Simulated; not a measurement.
# A low-energy model for TcO2 (1T sheet): bands, U and J, part 2 of 3

Wanted: the parameters of a Hubbard-Kanamori model for TcO2 (1T sheet).

Non-magnetic PBEsol, then constrained RPA, plane waves, PAW.

So far. Step 3 (Constrained RPA: Tc t2g, bands v2 to c1, 6×6×1 mesh …): On the Tc t2g shell, screening brings the on-site interaction from 11.2 eV down to U = 3.32 eV.

## Step 4: Constrained RPA: Tc d, bands v2 to c3, 6×6×1 mesh, medium accuracy

Level of this step: constrained RPA on PBEsol, plane waves, PAW.

input.yaml reads:

```yaml
crystal:
  lattice:
    - [1.95047177, -1.95047177, 0.0]
    - [-1.95047177, 0.0, -1.95047177]
    - [16.6235821, 16.6235821, -16.6235821]
  atoms:
    - { symbol: Tc, position: [0.0, 0.0, 0.3211981356] }
    - { symbol: O, position: [0.3333333333, 0.6666666667, 0.3641820676] }
    - { symbol: O, position: [0.6666666667, 0.3333333333, 0.2782142035] }
  periodic: [true, true, false]
kpoints:
  mp_grid: { grid: [12, 12, 1] }
hamiltonian:
  xc: pbesol
scf:
  occupations: { method: gaussian, width: 0.08 }
  n_extra_bands: 19
  max_iter: 150
  lower_state_search: "off"
output:
  crpa:
    kmesh: [6, 6, 1]
    target_bands: [v2, c3]
    projections: [{ species: Tc, l: d, shell: 4 }]
  local_orbitals:
    kmesh: [12, 12, 1]
    orbitals: [{ species: Tc, l: d, shell: 4 }]
    window: { bands: [v2, c3] }
    seedname: lo
```

On the command line:

```sh
> dft run input.yaml --threads 4 --pin off --max-ram 14745MiB --backend cpu --events-out ev --progress --plain --runs-dir out
```

Numbers of over 12 decimals in the logs are rounded to 6 here.

What it wrote:

```text
[...]
Crystal: 3 atoms, lattice volume = 189.725 Å³
Basis set: ecut = 500 eV, 4653 PW (Γ)
Bands: 33, of which v1, the nominal top of the filled ones, is band 14 counted from 1 (13 counted from 0)
Symmetry: 12 space group operations
[...]
k-points: 19 of 144
[...]
SCF iter   1: F=—  HF=-6459.687937 eV  |F-HF|=—  |Δ(HF+E_count)|=         —  Δρ=6.65e-2  dr2=9.41e0  ethr=3.10e-3  ⟨swp⟩=11.4  Hψ=5097  notcnv=0  defer=150
[...]
SCF iter   8: F=-6457.886614 eV  HF=-6457.886613 eV  |F-HF|=5.93e-8  |Δ(HF+E_count)|=   3.70e-7  Δρ=2.57e-6  dr2=5.23e-9  ethr=3.70e-10  ⟨swp⟩=24.6  Hψ=6815  notcnv=0
SCF 1 converged in 8 iterations: F = -6457.886614 eV  dr2 = 5.23e-9
[...]
cRPA screening: q 1/36
cRPA screening: q 2/36
cRPA screening: q 8/36 (q-point 3)
cRPA screening: q 14/36 (q-point 4)
cRPA screening: q 17/36 (q-point 8)
cRPA screening: q 23/36 (q-point 9)
cRPA screening: q 35/36 (q-point 15)
SCF converged after 8 iterations
Free energy (F): -6457.886614 eV
[...]
Internal energy: -6457.879431 eV  (E = F + TS)
E sigma→0 (E₀):  -6457.883022 eV
Entropy (-TS):   -0.007183 eV (-2.394 meV/atom)
Fermi energy:    -7.067810 eV
[...]
--- Band table (eV; the first three rows and the last of 19) ---
  k-point 0: bands = [... 10 lower, -9.3984, -9.3984, -8.4581, -8.4581, -7.3626, -3.8007, -3.8007, -1.4152, ... 15 higher]
  k-point 1: bands = [... 10 lower, -10.0927, -9.7915, -8.2830, -8.0539, -7.2905, -3.9743, -3.7703, -1.0835, ... 15 higher]
  k-point 2: bands = [... 10 lower, -10.3050, -10.0014, -8.3530, -7.4657, -7.0269, -4.2188, -3.6658, -0.2597, ... 15 higher]
  k-point 18: bands = [... 10 lower, -12.0057, -10.8859, -6.7974, -6.7974, -6.7870, -3.0068, -3.0068, 6.2430, ... 15 higher]
  the weakly bound empty levels are not read free of the cell's end (no_gap_told)
[...]
bands read: the sum over 34 bands ends inside a degenerate multiplet in 3 slots, whose members it reads at an even weight; the widest, k=0: bands 34 to 35 (counted from 1) at 1/2 each
  χ-basis size per q: N_G = 662..709
[...]
Site 0, 4D, 5 of 5 d orbitals (Wannier functions 1, 2, 3, 4, 5; wannier90's mr 1, 2, 3, 4, 5):
      screened: U = 3.6234 eV, U' = 3.0631 eV, J = 0.2524 eV
      screened d-shell averages: U_bar = F0 = 3.1751 eV, J_bar = 0.3644 eV
      screened, to within: U = 7.2e-3 eV, U' = 7.2e-3 eV, J = 3.6e-4 eV
      screened d-shell averages, to within: U_bar = 6.4e-3 eV, J_bar = 5.7e-4 eV
      bare: V = 11.6336 eV, V' = 10.7171 eV, J = 0.3633 eV
      bare d-shell averages: V_bar = F0 = 10.9004 eV, J_bar = 0.5465 eV
[...]
```

The job ended after 82 s (4 threads of Arm Neoverse V2, shared host; peak memory 1.6 GiB).

This step gave:

| Item | Value |
| --- | --- |
| U | 3.623 eV |
| U prime (inter-orbital) | 3.063 eV |
| J | 0.2524 eV |
| bare V | 11.63 eV |
| bare J | 0.3633 eV |
| stated bound on U | 0.007153 eV |
| U over bare V | 0.3115 |
| electrons in the window | 3.000 |
| head of the constrained inverse dielectric matrix | 0.6729 |
| least eigenvalue of the projection's overlap | 0.3818 |
| target functions | 5 |
| bands in the sums | 34 |
| r.m.s. miss of the model bands | 0.004247 eV |
| width of the target bands | 6.646 eV |
| weight of the projected orbitals in the window | 0.6302 |

On the Tc d shell, screening brings the on-site interaction from 11.6 eV down to U = 3.62 eV.

Kanamori averages over each shell's functions. Crpa shells, by row:

```csv
site,element,shell,orbitals,U (eV),U' (eV),J (eV),bare V (eV),bare V' (eV),bare J (eV),bound on U (eV)
1,Tc,4D,5,3.623,3.063,0.2524,11.63,10.72,0.3633,0.007153
```

Density-density elements U_iijj, eV. U matrix, by row:

```csv
orbital,Tc1 dz2,Tc1 dxz,Tc1 dyz,Tc1 dx2-y2,Tc1 dxy
Tc1 dz2,3.713,3.175,3.175,3.046,2.967
Tc1 dxz,3.175,3.564,2.984,3.037,2.984
Tc1 dyz,3.175,2.984,3.564,3.037,2.984
Tc1 dx2-y2,3.046,3.037,3.037,3.713,3.244
Tc1 dxy,2.967,2.984,2.984,3.244,3.564
```

Exchange elements U_ijji, eV. J matrix, by row:

```csv
orbital,Tc1 dz2,Tc1 dxz,Tc1 dyz,Tc1 dx2-y2,Tc1 dxy
Tc1 dz2,-,0.213,0.213,0.334,0.283
Tc1 dxz,0.213,-,0.257,0.26,0.257
Tc1 dyz,0.213,0.257,-,0.26,0.257
Tc1 dx2-y2,0.334,0.26,0.26,-,0.19
Tc1 dxy,0.283,0.257,0.257,0.19,-
```

Projected local orbitals of the target window. The electronic bands at the labelled points (eV, zero at the Fermi level; # counts the bands kept):

```csv
point,#1,#2,#3,#4,#5
Γ,-1.39,-1.39,-0.29,3.27,3.27
halfway,-1.58,0.11,0.44,2.99,3.59
M,-2.26,1.04,1.78,4.04,4.37
halfway,-1.15,0.74,1.31,3.82,4.37
K,0.27,0.27,0.28,4.06,4.06
halfway,-0.85,-0.59,1.04,3.29,3.47
Γ,-1.39,-1.39,-0.29,3.27,3.27
```

The same for Kohn-Sham, solved directly:

```csv
point,#1,#2,#3,#4,#5
Γ,-1.39,-1.39,-0.29,3.27,3.27
M,-2.26,1.04,1.78,4.04,4.37
K,0.27,0.27,0.28,4.06,4.06
Γ,-1.39,-1.39,-0.29,3.27,3.27
```

The first set of electronic bands as a text plot (rows in eV, shown from -2.3 to 3.3 only):

```
    3.2 |***                                          ***    ****
    2.9 |   ********                                     ****
    2.7 |
    2.5 |
    2.2 |
    2.0 |
    1.8 |                 ******
    1.5 |                       ***            ***
    1.3 |               **         *         **   **
    1.1 |             **  ******    *               **
    0.8 |               **      **** *     **
    0.6 |           ****            ****              ***
    0.4 |         ****                *****
    0.2 |       ****                     ****            **
   -0.1 |   ******                      *  ****            **
   -0.3 |***                          **     *****           ****
   -0.5 |     **                     *         *******
   -0.8 |   **                                    *********
   -1.0 |                           *                    ****
   -1.2 | ******                   *                         ***
   -1.5 |*      **                *                             *
   -1.7 |         ****          **
   -1.9 |             **       *
   -2.1 |               *******
         Γ                   M           K                      Γ
```

Onsite levels, by row:

```csv
orbital,level less Fermi level (eV)
Tc1 dz2,3.617
Tc1 dxz,0.0053
Tc1 dyz,0.0053
Tc1 dx2-y2,3.617
Tc1 dxy,0.0053
```

Largest distinct elements between sites. Hoppings, by row:

```csv
from,to,cell,distance (Å),t (eV)
Tc1 dyz,Tc1 dyz,1 1 0,2.758,-0.7194
Tc1 dz2,Tc1 dxy,-1 0 0,2.758,0.2164
Tc1 dxz,Tc1 dx2-y2,0 1 0,2.758,0.1874
Tc1 dx2-y2,Tc1 dx2-y2,-1 0 0,2.758,-0.177
Tc1 dz2,Tc1 dz2,0 -1 0,2.758,-0.1525
Tc1 dxy,Tc1 dxy,-1 -1 0,2.758,0.15
Tc1 dx2-y2,Tc1 dx2-y2,-2 0 0,5.517,0.1183
Tc1 dz2,Tc1 dyz,-1 -1 0,2.758,0.1082
Tc1 dx2-y2,Tc1 dx2-y2,-1 -1 0,2.758,-0.1033
Tc1 dxz,Tc1 dxy,-1 -1 0,2.758,-0.0971
Tc1 dxy,Tc1 dz2,1 2 0,4.778,0.0873
Tc1 dz2,Tc1 dz2,-1 0 0,2.758,-0.0787
```

## Step 5: Constrained RPA: Tc t2g + anion p, bands v8 to c1, 6×6×1 mesh, medium accuracy

input.yaml, the sections that differ from step 4:

```yaml
output:
  crpa:
    kmesh: [6, 6, 1]
    target_bands: [v8, c1]
    projections:
      - { species: Tc, l: d, shell: 4, orbitals: [dxz, dyz, dxy] }
      - { species: O, l: p, shell: 2 }
  local_orbitals:
    kmesh: [12, 12, 1]
    orbitals:
      - { species: Tc, l: d, shell: 4, orbitals: [dxz, dyz, dxy] }
      - { species: O, l: p, shell: 2 }
    window: { bands: [v8, c1] }
    seedname: lo
# crystal, kpoints, hamiltonian, scf: as in step 4
```

What it wrote:

```text
[...]
Crystal: 3 atoms, lattice volume = 189.725 Å³
Basis set: ecut = 500 eV, 4653 PW (Γ)
Bands: 33, of which v1, the nominal top of the filled ones, is band 14 counted from 1 (13 counted from 0)
Symmetry: 12 space group operations
[...]
k-points: 19 of 144
[...]
SCF iter   1: F=—  HF=-6459.687937 eV  |F-HF|=—  |Δ(HF+E_count)|=         —  Δρ=6.65e-2  dr2=9.41e0  ethr=3.10e-3  ⟨swp⟩=11.4  Hψ=5097  notcnv=0  defer=150
[...]
SCF iter   8: F=-6457.886614 eV  HF=-6457.886613 eV  |F-HF|=5.93e-8  |Δ(HF+E_count)|=   3.70e-7  Δρ=2.57e-6  dr2=5.23e-9  ethr=3.70e-10  ⟨swp⟩=24.6  Hψ=6815  notcnv=0
SCF 1 converged in 8 iterations: F = -6457.886614 eV  dr2 = 5.23e-9
[...]
cRPA screening: q 1/36
cRPA screening: q 2/36
cRPA screening: q 6/36 (q-point 3)
cRPA screening: q 10/36 (q-point 4)
cRPA screening: q 12/36 (q-point 8)
cRPA screening: q 14/36 (q-point 9)
cRPA screening: q 18/36 (q-point 10)
cRPA screening: q 22/36 (q-point 11)
cRPA screening: q 26/36 (q-point 12)
cRPA screening: q 28/36 (q-point 15)
cRPA screening: q 30/36 (q-point 16)
cRPA screening: q 34/36 (q-point 17)
cRPA screening: q 36/36 (q-point 22)
SCF converged after 8 iterations
Free energy (F): -6457.886614 eV
[...]
Internal energy: -6457.879431 eV  (E = F + TS)
E sigma→0 (E₀):  -6457.883022 eV
Entropy (-TS):   -0.007183 eV (-2.394 meV/atom)
Fermi energy:    -7.067810 eV
[...]
--- Band table (eV; the first three rows and the last of 19) ---
  k-point 0: bands = [... 10 lower, -9.3984, -9.3984, -8.4581, -8.4581, -7.3626, -3.8007, -3.8007, -1.4152, ... 15 higher]
  k-point 1: bands = [... 10 lower, -10.0927, -9.7915, -8.2830, -8.0539, -7.2905, -3.9743, -3.7703, -1.0835, ... 15 higher]
  k-point 2: bands = [... 10 lower, -10.3050, -10.0014, -8.3530, -7.4657, -7.0269, -4.2188, -3.6658, -0.2597, ... 15 higher]
  k-point 18: bands = [... 10 lower, -12.0057, -10.8859, -6.7974, -6.7974, -6.7870, -3.0068, -3.0068, 6.2430, ... 15 higher]
  the weakly bound empty levels are not read free of the cell's end (no_gap_told)
[...]
χ-basis size per q: N_G = 662..709
[...]
Each shell's averages of U are screened by what lies outside the whole window alone: parameters of one model of all the shells.
    Site 0, 4D, 3 of 5 d orbitals (Wannier functions 1, 2, 3; wannier90's mr 2, 3, 5):
      screened: U = 5.9590 eV, U' = 4.9709 eV, J = 0.4882 eV
      screened, to within: U = 1.2e-2 eV, U' = 1.2e-2 eV, J = 6.8e-4 eV
      bare: V = 15.7120 eV, V' = 14.3969 eV, J = 0.6569 eV
    Site 1, 2P, 3 of 3 p orbitals (Wannier functions 4, 5, 6; wannier90's mr 1, 2, 3):
      screened: U = 6.5229 eV, U' = 5.1284 eV, J = 0.6265 eV
      screened, to within: U = 2.4e-2 eV, U' = 2.4e-2 eV, J = 8.3e-4 eV
      bare: V = 17.9352 eV, V' = 16.0093 eV, J = 0.8658 eV
    Site 2, 2P, 3 of 3 p orbitals (Wannier functions 7, 8, 9; wannier90's mr 1, 2, 3):
      screened: U = 6.5229 eV, U' = 5.1284 eV, J = 0.6265 eV
      screened, to within: U = 2.4e-2 eV, U' = 2.4e-2 eV, J = 8.3e-4 eV
      bare: V = 17.9352 eV, V' = 16.0093 eV, J = 0.8658 eV
[...]
```

Wall time 3.1 min (4 threads); peak memory 1.6 GiB; 12 min of CPU time.

Numbers from this step:

```yaml
u: 5.959 eV
u_prime_inter_orbital: 4.971 eV
j: 0.4882 eV
bare_v: 15.71 eV
bare_j: 0.6569 eV
stated_bound_on_u: 0.01152 eV
u_over_bare_v: 0.3793
electrons_in_the_window: 15
head_of_the_constrained_inverse_dielectric_matrix: 0.7294
least_eigenvalue_of_the_projection_s_overlap: 0.5115
target_functions: 9
bands_in_the_sums: 30
r_m_s_miss_of_the_model_bands: 1.86e-4 eV
width_of_the_target_bands: 9.905 eV
weight_of_the_projected_orbitals_in_the_window: 0.9597
```

On the Tc t2g shell, screening brings the on-site interaction from 15.7 eV down to U = 5.96 eV.

Kanamori averages over each shell's functions. Crpa shells, by row:

```csv
site,element,shell,orbitals,U (eV),U' (eV),J (eV),bare V (eV),bare V' (eV),bare J (eV),bound on U (eV)
1,Tc,4D,3,5.959,4.971,0.4882,15.71,14.4,0.6569,0.01152
2,O,2P,3,6.523,5.128,0.6265,17.94,16.01,0.8658,0.02318
3,O,2P,3,6.523,5.128,0.6265,17.94,16.01,0.8658,0.02318
```

Projected local orbitals of the target window. The electronic bands at the labelled points (eV, zero at the Fermi level; # counts the bands kept):

```csv
point,#4,#5,#6,#7,#8,#9
Γ,-3.55,-2.33,-2.33,-1.39,-1.39,-0.29
halfway,-5.54,-3.46,-2.92,-1.58,0.11,0.44
M,-5.16,-3.37,-2.98,-2.26,1.04,1.78
halfway,-4.71,-4.42,-3.54,-1.15,0.74,1.31
K,-4.94,-4.94,-3.82,0.27,0.27,0.28
halfway,-4.74,-4.64,-2.88,-0.85,-0.59,1.04
Γ,-3.55,-2.33,-2.33,-1.39,-1.39,-0.29
```

The same for Kohn-Sham, solved directly:

```csv
point,#4,#5,#6,#7,#8,#9
Γ,-3.55,-2.33,-2.33,-1.39,-1.39,-0.29
M,-5.16,-3.37,-2.98,-2.26,1.04,1.78
K,-4.94,-4.94,-3.82,0.27,0.27,0.28
Γ,-3.55,-2.33,-2.33,-1.39,-1.39,-0.29
```

The first set of electronic bands as a text plot (rows in eV, shown from -8.0 to 1.8 only):

```
    1.6 |               ***********            *****
    1.2 |             **  ******   **        **     **
    0.8 |           ******      ********   **         ***
    0.4 |       ******                *****              **
   -0.1 |   ********                    *  ****            **
   -0.5 |***  **                     ***     *********       ****
   -0.9 |   **                      *             ***********
   -1.3 |*********                **                         ****
   -1.7 |         ****          **
   -2.1 |             **********
   -2.5 |***                                                 ****
   -2.9 |   ********      ****                      *********
   -3.3 | *************************            *****       *****
   -3.7 |*              **      ** ************          **     *
   -4.1 |     **                  *                   *****
   -4.5 |                          *****     ************
   -4.9 |       **    ******  ***** **  *****     **
   -5.4 |         ****      **       ***   *********
   -5.8 |     *****************   ***   ***         *********
   -6.2 |*****      **  ***********                 **       ****
   -6.6 |   ******    **           *****************  *******
   -7.0 |     ******                 ***   ****************
   -7.4 | ****      ****           **                      *****
   -7.8 |*              **      ***                             *
         Γ                   M           K                      Γ
```

(Continued in part 3 of 3.)

[Paths, hosts, dates, memory and timing lines, banners, echoed tables and standing remarks are left out of the program output.]

[Logs are printed without paths, hosts, clocks, repeated set-up lines and the standing remarks that a program may print on its own settings, such as how far it seeks lower states.]

[Runs of the session that timed out or met a known fault of the program may be left out.]

[Hosts, paths, dates, database ids (printed as entryN), source tags and the programs' standing remarks are cut or masked in the printed files.]
